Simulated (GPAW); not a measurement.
# Calculated records

```json
{"subject": "Zn K ELNES/XANES of zinc-blende (ZnS)₁₋ₓ(ZnSe)ₓ at x = 0.25 from DFT", "lattice_ang": [[0.0, 5.4745, 5.4745], [5.4745, 0.0, 5.4745], [5.4745, 5.4745, 0.0]], "atoms": [["Zn", 0.9966, 0.9966, 0.0091], ["S", 0.1261, 0.1236, 0.1243], ["Zn", 0.9969, 0.996, 0.4961], ["Se", 0.1259, 0.1235, 0.6243], ["Zn", 0.011, 0.4955, 0.9951], ["S", 0.125, 0.6248, 0.1238], ["Zn", 0.9966, 0.5078, 0.4955], ["S", 0.1246, 0.624, 0.6237], ["Zn", 0.4981, 0.0078, 0.9969], ["S", 0.6251, 0.1259, 0.1236], ["Zn", 0.5107, 0.9971, 0.4949], ["S", 0.6253, 0.1244, 0.6249], ["Zn", 0.4966, 0.4982, 0.9957], ["Se", 0.6261, 0.6235, 0.1253], ["Zn", 0.4961, 0.4962, 0.5101], ["S", 0.6249, 0.6252, 0.624]], "method": "X-ray absorption from dipole matrix elements to empty bands, plane-wave PAW LDA (and 2 further levels or steps)", "program": "GPAW 26.7.0", "settings_of_one_run": "absorber element Zn, edge K, core hole XCH, cutoff 400 eV, 3×3×3 k-mesh, smearing width 0.04 eV, charge keyword -1 e, hole distance 7.742 Å, k mesh spectrum 4×4×4, empty bands 168, core width tabulated 1.67 eV", "cost": "6 runs, 11 min in all on 4 MPI ranks of Intel Xeon 6975P-C (Granite Rapids), shared host (the runs of this entry)", "results": {"absorber_and_edge": "Zn K, atom 1 of the ground-state input (counted from 1)", "surroundings": "3 S at 2.35 Å and 1 Se at 2.43 Å (distorted tetrahedral)", "highest_intensity_below_24_ev": "5.0 eV above the zero, height 2.02", "photon_energy_of_the_zero_with_the_added_terms": "9642.5 eV (raw 9673.3 eV; LDA puts this hole about 19 eV below PBE, itself good to a few eV)"}}
```

[Logs are printed without paths, hosts, clocks, repeated set-up lines and the standing remarks that a program may print on its own settings, such as how far it seeks lower states.]

[Hosts, paths, dates, database ids (printed as entryN), source tags and the programs' standing remarks are cut or masked in the printed files.]

[Lists of maxima count a maximum above −3 eV only where it reaches 4 % of the highest in the window and stands out from its surroundings by 2 % of it (1.5 % where it reaches 55 %); shoulders and weaker maxima are passed over, and of the rest the first, up to two pre-edge ones and the few strongest are named.]
